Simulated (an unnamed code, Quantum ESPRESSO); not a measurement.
# Sc2COS MXene, 1 layer: simulated STM images, part 3 of 4

Wanted: constant-height and constant-current maps of Sc2COS MXene, 1 layer.

Quantum ESPRESSO 7.5; plane-wave DFT, PBE, GBRV ultrasoft pseudopotentials; geometry and cross-check by the unnamed code with PAW datasets.

So far. Step 2 (Geometry from the unnamed code): The relaxation lowers the energy by 220 meV an atom. Step 4 (Electrostatic potential): A straight line through the vacuum has a slope of 5 meV/Å; the tail of the density may enter that fit.

### 5. Non-self-consistent run on a denser mesh

An energy window needs more k-points and empty bands than the ground state, and tightly converged tails in the vacuum.

Contents of nscf.in:

```
&control
  prefix = 'nscf'
  outdir = './out'
  pseudo_dir = './pseudo'
  calculation = 'nscf'
/
&system
  ibrav = 0
  nat = 5
  ntyp = 4
  ecutwfc = 40
  ecutrho = 200
  occupations = 'smearing'
  smearing = 'gaussian'
  degauss = 0.01
  nbnd = 28
/
&electrons
  conv_thr = 1e-09
  mixing_beta = 0.4
  electron_maxstep = 120
  mixing_mode = 'local-TF'
  diago_full_acc = .true.
/
ATOMIC_SPECIES
  S   32.0600  s_pbe_v1.4.uspp.F.UPF
  Sc  44.9559  sc_pbe_v1.uspp.F.UPF
  C   12.0110  c_pbe_v1.2.uspp.F.UPF
  O   15.9990  o_pbe_v1.2.uspp.F.UPF
CELL_PARAMETERS angstrom
  3.22607999997639 0.00000000000000 0.00000000000000
  -1.61303999998819 2.79386723462045 0.00000000000000
  0.00000000000000 0.00000000000000 21.48303684450000
ATOMIC_POSITIONS crystal
  S   0.333333333333 0.666666666667 0.370234247612
  Sc  0.666666666667 0.333333333333 0.450361546440
  C   -0.000000000000 0.000000000000 0.510165256705
  Sc  0.333333333333 0.666666666667 0.589220331093
  O   0.666666666667 0.333333333333 0.624241502151
K_POINTS automatic
  24 24 1 0 0 0
```

Command:

```
cp -r out/scf.save out/nscf.save
cp out/scf.xml out/nscf.xml
OMP_NUM_THREADS=1 mpirun -n 2 pw.x -nk 1 -in nscf.in > nscf.out
```

What it wrote:

```text
[banner, memory and clock lines left out]
Program PWSCF v.7.5 starts
[citation notice left out]

[...]
Message from routine setup:
[...]
bravais-lattice index     =            0
     lattice parameter (alat)  =       6.0964  a.u.
     unit-cell volume          =    1306.6918 (a.u.)^3
     number of atoms/cell      =            5
     number of atomic types    =            4
     number of electrons       =        38.00
     number of Kohn-Sham states=           28
     kinetic-energy cutoff     =      40.0000  Ry
     charge density cutoff     =     200.0000  Ry
     Exchange-correlation= SLA  PW   PBE  PBE
                           (   1   4   3   4   0   0   0)

[...]
PseudoPot. # 1 for S  read from file:
     ./pseudo/s_pbe_v1.4.uspp.F.UPF
     Pseudo is Ultrasoft + core correction, Zval =  6.0
     Generated by new atomic code, or converted to UPF format
     Using radial grid of  907 points,  6 beta functions with:
                l(1) =   0
                l(2) =   0
                l(3) =   1
                l(4) =   1
                l(5) =   2
                l(6) =   2
     Q(r) pseudized with  8 coefficients,  rinner =    1.300   1.300   1.300
                                                       1.300   1.300

     PseudoPot. # 2 for Sc read from file:
     ./pseudo/sc_pbe_v1.uspp.F.UPF
     Pseudo is Ultrasoft + core correction, Zval = 11.0
     Generated by new atomic code, or converted to UPF format
     Using radial grid of  849 points,  6 beta functions with:
                l(1) =   0
                l(2) =   0
                l(3) =   1
                l(4) =   1
                l(5) =   2
                l(6) =   2
     Q(r) pseudized with  6 coefficients,  rinner =    1.200   1.200   1.200
                                                       1.200   1.200

     PseudoPot. # 3 for C  read from file:
     ./pseudo/c_pbe_v1.2.uspp.F.UPF
     Pseudo is Ultrasoft + core correction, Zval =  4.0
     Generated by new atomic code, or converted to UPF format
     Using radial grid of  721 points,  4 beta functions with:
                l(1) =   0
                l(2) =   0
                l(3) =   1
                l(4) =   1
     Q(r) pseudized with  8 coefficients,  rinner =    1.100   1.100   1.100

     PseudoPot. # 4 for O  read from file:
     ./pseudo/o_pbe_v1.2.uspp.F.UPF
     Pseudo is Ultrasoft + core correction, Zval =  6.0
     Generated by new atomic code, or converted to UPF format
     Using radial grid of  737 points,  5 beta functions with:
                l(1) =   0
                l(2) =   0
                l(3) =   1
                l(4) =   1
                l(5) =   2
     Q(r) pseudized with  8 coefficients,  rinner =    0.900   0.900   0.900
                                                       0.900   0.900

     atomic species   valence    mass     pseudopotential
     S                 6.00    32.06000     S ( 1.00)
     Sc               11.00    44.95590     Sc( 1.00)
     C                 4.00    12.01100     C ( 1.00)
     O                 6.00    15.99900     O ( 1.00)

      6 Sym. Ops. (no inversion) found

[...]
number of k points=    61  Gaussian smearing, width (Ry)=  0.0100
[...]
Dense  grid:    62541 G-vectors     FFT dimensions: (  27,  27, 192)

     Smooth grid:    44815 G-vectors     FFT dimensions: (  25,  25, 180)

     Check: negative core charge=   -0.000002

     The potential is recalculated from file :
     ./out/nscf.save/charge-density

     negative rho (up, down):  1.008E-03 0.000E+00
     Starting wfcs are   38 randomized atomic wfcs

     Band Structure Calculation
     Davidson diagonalization with overlap

     ethr =  2.63E-12,  avg # of iterations = 64.2

     End of band structure calculation

          k = 0.0000 0.0000 0.0000 (  5553 PWs)   bands (ev):

   -48.7824 -48.5498 -27.5447 -27.2821 -27.2469 -27.2469 -27.0504 -27.0504
   -17.7673 -13.3211 -10.2392  -4.5108  -4.0100  -4.0100  -3.4731  -1.2993
    -1.0741  -1.0741   0.6979   0.6979   2.6501   2.8261   2.8261   3.5144
     3.5144   4.0925   4.7203   4.9271

          k = 0.0000 0.0481 0.0000 (  5555 PWs)   bands (ev):

   -48.7814 -48.5489 -27.5431 -27.2841 -27.2541 -27.2488 -27.0579 -27.0520
   -17.7570 -13.3009 -10.2266  -4.4993  -4.0159  -3.9977  -3.4566  -1.4329
    -1.0728  -0.9788   0.5409   0.6395   2.6553   2.8545   2.8748   3.4821
     3.5194   4.1192   4.6936   4.9410

[...]
the Fermi energy is    -0.9810 ev
     (compare with:    -0.9769 eV, computed in scf)

[...]
```

Numbers from this step:

| Property | Result |
| --- | --- |
| Fermi energy | -0.981 eV |

### 6. States from -1 to 0 eV

plot_num = 10 sums |ψ|² between emin and emax. In the Tersoff-Hamann picture the current is taken as proportional to this sum, best at low bias; filled states show at negative sample bias.

Contents of ildos0.in:

```
&inputpp
  prefix = 'nscf'
  outdir = './out'
  filplot = 'ildos0.dat'
  plot_num = 10
  emin = -1.981
  emax = -0.981
/
```

Command:

```
OMP_NUM_THREADS=1 mpirun -n 2 pp.x -in ildos0.in > ildos0.out
```

What it wrote:

```text
[banner, memory and clock lines left out]
Program POST-PROC v.7.5 starts

          URL

     ./out/nscf.save/

     IMPORTANT: XC functional enforced from input :
     Exchange-correlation= PBE
                           (   1   4   3   4   0   0   0)
     Any further DFT definition will be discarded
     Please, verify this is what you really want

     Check: negative core charge=   -0.000002

     negative rho (up, down):  1.008E-03 0.000E+00

     Calling punch_plot, plot_num =  10
     Writing data to file  ildos0.dat
     Message from routine chdens:
     namelist plot not found or invalid, exiting
```

Read from the output:

| Item | Value |
| --- | --- |
| corrugation, -1 to 0 eV, current set at 2.5 Å | 0.6705 Å |
| decay constant κ of the states from -1 to 0 eV (the density falls as exp(−2κz)) | 1.563 Å⁻¹ |

Window -1 to 0 eV. Table of planar mean of the window's density by height over the top atom:

```csv
height over the top atom (Å),planar mean of the window's density (e/Å³)
1.50,8.9e-4
1.70,4.8e-4
1.90,2.6e-4
2.10,1.4e-4
2.30,7.3e-5
2.50,3.9e-5
2.70,2.1e-5
2.90,1.2e-5
3.10,6.7e-6
3.30,3.6e-6
3.50,1.8e-6
3.70,7.4e-7
3.90,3.7e-7
4.10,3.6e-7
4.30,4.1e-7
4.50,3.4e-7
4.70,1.2e-7
4.90,-1.1e-7
```

Density over a1 and a2. Window -1 to 0 eV about the Fermi level; constant height, 2.5 Å over the top atom.

Ten even steps from '0' (0.04 × 1e-5 e/Å³) to '9' (9.72 × 1e-5 e/Å³):
```
111222233444444444332222111
112122222333333332222212112
221222222233433222222212222
222223232222222232322222212
222233222322232223322221221
222222213333331222222222322
332232122232221232233333333
432222322222232222344344434
343223322222332234354444445
443322332233223344454555454
543322322232233455545555455
543422322322434555555555555
543323323323345555666666555
543322112233455566677766655
543222222234555567777776555
543232232345556678888876655
442223222445556789999876555
332233223345566789998766554
432222234554567789987765455
322222234445567789877655444
222222233455567788776555433
221122234455566777665554432
222221234455566666655544321
211222334444556565544443322
111212233455555555554332212
112221234545555555454321222
011222234345555554343222211
```
Columns: a1 from 0 to 0.963; rows upwards: a2 from 0 to 0.963.

Tip height over the top atom over a1 and a2. Window -1 to 0 eV about the Fermi level; constant current, set by the mean density at 2.5 Å.

Values in Å, 12 rows by 16 columns, each cell a mean:
```
2.16 2.18 2.28 2.35 2.40 2.47 2.49 2.51 2.50 2.48 2.45 2.38 2.32 2.25 2.18 2.16
2.28 2.28 2.28 2.33 2.37 2.40 2.41 2.42 2.41 2.39 2.34 2.32 2.28 2.29 2.28 2.29
2.38 2.37 2.35 2.35 2.39 2.34 2.35 2.35 2.38 2.35 2.35 2.36 2.39 2.42 2.43 2.41
2.47 2.45 2.41 2.34 2.36 2.33 2.33 2.35 2.38 2.42 2.46 2.49 2.50 2.52 2.52 2.51
2.54 2.48 2.42 2.37 2.33 2.33 2.35 2.41 2.47 2.53 2.56 2.60 2.62 2.61 2.61 2.57
2.56 2.49 2.43 2.35 2.38 2.35 2.42 2.50 2.56 2.61 2.66 2.67 2.68 2.67 2.66 2.61
2.56 2.47 2.40 2.35 2.38 2.43 2.50 2.58 2.63 2.67 2.70 2.72 2.71 2.69 2.65 2.61
2.49 2.43 2.34 2.33 2.40 2.47 2.55 2.64 2.67 2.71 2.74 2.74 2.72 2.68 2.65 2.58
2.41 2.34 2.29 2.35 2.41 2.53 2.60 2.66 2.69 2.72 2.74 2.72 2.70 2.66 2.60 2.53
2.34 2.25 2.27 2.38 2.46 2.54 2.61 2.66 2.68 2.70 2.69 2.68 2.65 2.58 2.51 2.43
2.19 2.19 2.27 2.38 2.47 2.53 2.60 2.65 2.65 2.65 2.65 2.61 2.55 2.49 2.42 2.31
2.18 2.19 2.26 2.38 2.44 2.51 2.55 2.59 2.59 2.59 2.54 2.51 2.45 2.37 2.26 2.19
```
Columns: a1 from 0 to 0.963; rows upwards: a2 from 0 to 0.963.

Density of the states in the window in the ca plane at fractional y = 0.333, with atoms of Sc and O within 0.2 Å of it.

Ten steps, logarithmic in the rise over the least value, from '0' (0.00 Å⁻³) to '9' (0.42 Å⁻³), each cell a mean:
```
00000000000000001245555556655543234443100000
00000000000000000123445688754431257875210000
00000000000000000012344688754320269996310000
00000000000000000123455677754432257775210000
00000000000000001245665555665554223332100000
00000000000000001356766445666665421111000000
00000000000000012357776445666666421100000000
00000000000000001356766445666665321111000000
```
Columns run along c (16.0 Å, from fractional 0.04 to 0.78 of the cell), rows up along a (3.2 Å). Atoms in or near the plane, at fractional coordinates: Sc at (0.45, 0.67), O at (0.62, 0.67).

Shared out to the nearest atoms, the density of the states in the window has 40 % on C; its largest share on one atom is 40 % (C3), and it takes 3 of the 5 atoms to pass 80 %.

### 7. States from 0 to 1 eV

Contents of ildos1.in:

```
&inputpp
  prefix = 'nscf'
  outdir = './out'
  filplot = 'ildos1.dat'
  plot_num = 10
  emin = -0.981
  emax = 0.019
/
```

Command:

```
OMP_NUM_THREADS=1 mpirun -n 2 pp.x -in ildos1.in > ildos1.out
```

Read from the output:

- corrugation, 0 to 1 eV, current set at 2.5 Å: 0.4055 Å
- decay constant κ of the states from 0 to 1 eV (the density falls as exp(−2κz)): 1.331 Å⁻¹

Window 0 to 1 eV. Table of planar mean of the window's density by height over the top atom:

```csv
height over the top atom (Å),planar mean of the window's density (e/Å³)
1.50,1.6e-4
1.70,9.0e-5
1.90,5.3e-5
2.10,3.1e-5
2.30,1.8e-5
2.50,1.1e-5
2.70,6.2e-6
2.90,3.7e-6
3.10,2.2e-6
3.30,1.3e-6
3.50,7.9e-7
3.70,4.3e-7
3.90,2.2e-7
4.10,1.2e-7
4.30,8.3e-8
4.50,8.1e-8
4.70,7.0e-8
4.90,4.1e-8
```

Density over a1 and a2. Window 0 to 1 eV about the Fermi level; constant height, 2.5 Å over the top atom.

Ten even steps from '_' (0.45 × 1e-5 e/Å³) to '@' (1.92 × 1e-5 e/Å³):
```
__::::....::--====--==----==----==--====--::....::::__
::::::..::--::------------------------::--::..::::::::
......::--::::::::::::======::::::::::::--::......::::
::..::--::==----::::::----::::::----==::--::..::..::..
--::--::==--::::::==::--::==::::::--==::--::--::::::::
----::::--::--..--::::::::--..--::--::::----::------::
====--::--::..__::..--..::__..::--::--====------------
====--::::::--::::----::::--::::::--====++----------++
------::::==::..--::--..::==::::------++--==++++==--++
--==--::::::::--------::::::::--==--======******======
++----==----::..::..::----==----++++++++++++++++++++++
++----==--::::::::::::--==----++++++++++++**++++++++++
++==--==::==--__--==::==--==++++++******++++******++++
++----::::::....::::::----++++**##**%%%%**%%%%**##**++
++----::::::--::::::----++++**##****##%%%%##****##**++
++==--::--::::--::--==++++++##**%%%%######%%%%**##++++
------::------::------++++******%%@@%%%%@@%%******++++
--==--::====::--==--==++++**%%####%%@@%%####%%**++++==
====::::::::::====++==++++**%%%%##%%%%##%%%%**++++==++
==------------==++--==++++++**%%##@@##%%**++++++==--++
--::::::::::------==**++**++%%##%%%%##%%++**++**==----
--........--::----++**++++**%%**%%**%%**++++**++----::
::..::..::::------++**++++************++++**++------::
..::::....::------====++++**######**++++====------::..
::::::::::::--------==++++++****++++++==--------::::::
____::::..::::--++++==++++++++++++++==++++--::::..::::
____::..::----====----++++++++++++----====----::..::__
```
Columns: a1 from 0 to 0.963; rows upwards: a2 from 0 to 0.963.

Tip height over the top atom over a1 and a2. Window 0 to 1 eV about the Fermi level; constant current, set by the mean density at 2.5 Å.

Ten even steps from '_' (2.28 Å) to '@' (2.69 Å):
```
..____..::--::++++==++++==##==++++==++++::--::..____..
____::::..----====++====****====++====----..::::______
....::::==::--::--====++**++====--::--::==::::........
::::..==::++==--==----::::----==--==++::==..::::::..::
==----::++==------==------==------==++::----==::....::
==::----==--==--==--====--==--==--==----::==----==----
++++==::--------==--++--==--------::==++++----====----
++++==--==--====::====::====--==--==++++**====--====**
--==++==--==----======----==--==++==--**++++****++++**
--++====----==++====++==----====++--**++++******++++**
##++==++::--==--::--==--::++==++##****%%%%****%%%%****
##==****::----====----::****==##****####%%@@%%####****
**##**++--====--====--++**##**##**##%%##@@@@##%%##**##
**======------------======**##%%##%%%%@@##@@%%%%##%%##
##++======--==--======++####%%##%%%%%%@@@@%%%%%%##%%##
##++++------------++++##****##%%@@%%@@@@@@%%@@%%##****
--====::======::====--****##%%%%%%@@@@@@@@%%%%%%##****
--++==--++++--==++--****##%%%%%%@@@@%%@@@@%%%%%%##****
++++--::::::--++++**++%%####@@@@@@@@@@@@@@@@####%%++**
++::--====--::++**++++%%%%@@##@@@@@@@@@@##@@%%%%++++**
==--..::..--==--==++****@@@@@@%%%%%%%%@@@@@@****++==--
==::::::::==----==******%%##%%%%@@%%%%##%%******==----
::..::..::::--==--****%%##%%%%%%%%%%%%##%%****--==--::
..____..::..======++++%%##############%%++++======..::
______......----==++++******%%%%******++++==----......
....__..::::----**********######**********----::::..__
--..__..::====++++----####****####----++++====::..__..
```
Columns: a1 from 0 to 0.963; rows upwards: a2 from 0 to 0.963.

### 8. States from -0.3 to 0 eV

Contents of ildos2.in:

```
&inputpp
  prefix = 'nscf'
  outdir = './out'
  filplot = 'ildos2.dat'
  plot_num = 10
  emin = -1.281
  emax = -0.981
/
```

Command:

```
OMP_NUM_THREADS=1 mpirun -n 2 pp.x -in ildos2.in > ildos2.out
```

Numbers from this step:

```
decay constant κ of the states from -0.3 to 0 eV (the density falls as exp(−2κz)) : 1.567 Å⁻¹
```

Window -0.3 to 0 eV. Planar mean of the window's density against height over the top atom:

```csv
height over the top atom (Å),planar mean of the window's density (e/Å³)
1.50,2.0e-4
1.70,1.0e-4
1.90,5.7e-5
2.10,3.0e-5
2.30,1.6e-5
2.50,8.9e-6
2.70,4.9e-6
2.90,2.7e-6
3.10,1.5e-6
3.30,8.3e-7
3.50,4.0e-7
3.70,1.6e-7
3.90,7.9e-8
4.10,8.4e-8
4.30,1.0e-7
4.50,8.6e-8
4.70,3.0e-8
4.90,-3.1e-8
```

### 9. States from 0 to 2.2 eV

Contents of ildos3.in:

```
&inputpp
  prefix = 'nscf'
  outdir = './out'
  filplot = 'ildos3.dat'
  plot_num = 10
  emin = -0.981
  emax = 1.219
/
```

Command:

```
OMP_NUM_THREADS=1 mpirun -n 2 pp.x -in ildos3.in > ildos3.out
```

This step gave:

```
corrugation, 0 to 2.2 eV, current set at 2.5 Å                                   : 0.4014 Å
decay constant κ of the states from 0 to 2.2 eV (the density falls as exp(−2κz)) : 1.330 Å⁻¹
```

Window 0 to 2.2 eV. Planar mean of the window's density against height over the top atom:

```csv
height over the top atom (Å),planar mean of the window's density (e/Å³)
1.50,1.6e-4
1.70,9.1e-5
1.90,5.3e-5
2.10,3.1e-5
2.30,1.8e-5
2.50,1.1e-5
2.70,6.3e-6
2.90,3.7e-6
3.10,2.2e-6
3.30,1.3e-6
3.50,7.9e-7
3.70,4.4e-7
3.90,2.3e-7
4.10,1.2e-7
4.30,7.9e-8
4.50,7.9e-8
4.70,7.2e-8
4.90,4.5e-8
```

Tip height over the top atom over a1 and a2. Window 0 to 2.2 eV about the Fermi level; constant current, set by the mean density at 2.5 Å.

Ten even steps from '0' (2.28 Å) to '9' (2.69 Å):
```
100113266455373554662311001
002214344544774454434122000
112242323445654432324221111
211415434332233434514112212
434254333533353334524342112
423343834344343834332422422
664233334252433332466334433
664343442442443434666443446
345435324442353454365566556
354433454454334453655666556
754523422243254576688668866
737623344332673766778987766
677535434535776769879978967
634433333344367878897988787
754443834445778788899888787
755333333557667898999898766
344244424436698889999888966
364355346366788899899888766
663212366658779999999977856
624444266558897999997988556
431213434566999888899966543
412214234666878898878666432
212122243668788888878663422
100121444558797779785544412
000111234556668866655432111
110122236666677766666322210
310124466337766773366442101
```
Columns: a1 from 0 to 0.963; rows upwards: a2 from 0 to 0.963.

[end of part 3 of 4]

[Logs are printed without paths, hosts, clocks, repeated set-up lines and the standing remarks that a program may print on its own settings, such as how far it seeks lower states.]

[Hosts, paths, dates, database ids (printed as entryN), source tags and the programs' standing remarks are cut or masked in the printed files.]

[Maps of the electrostatic potential energy from the unnamed code leave out the sawtooth potential of an applied field or a dipole correction, so their vacuum need not be flat; planar profiles and work functions include it.]
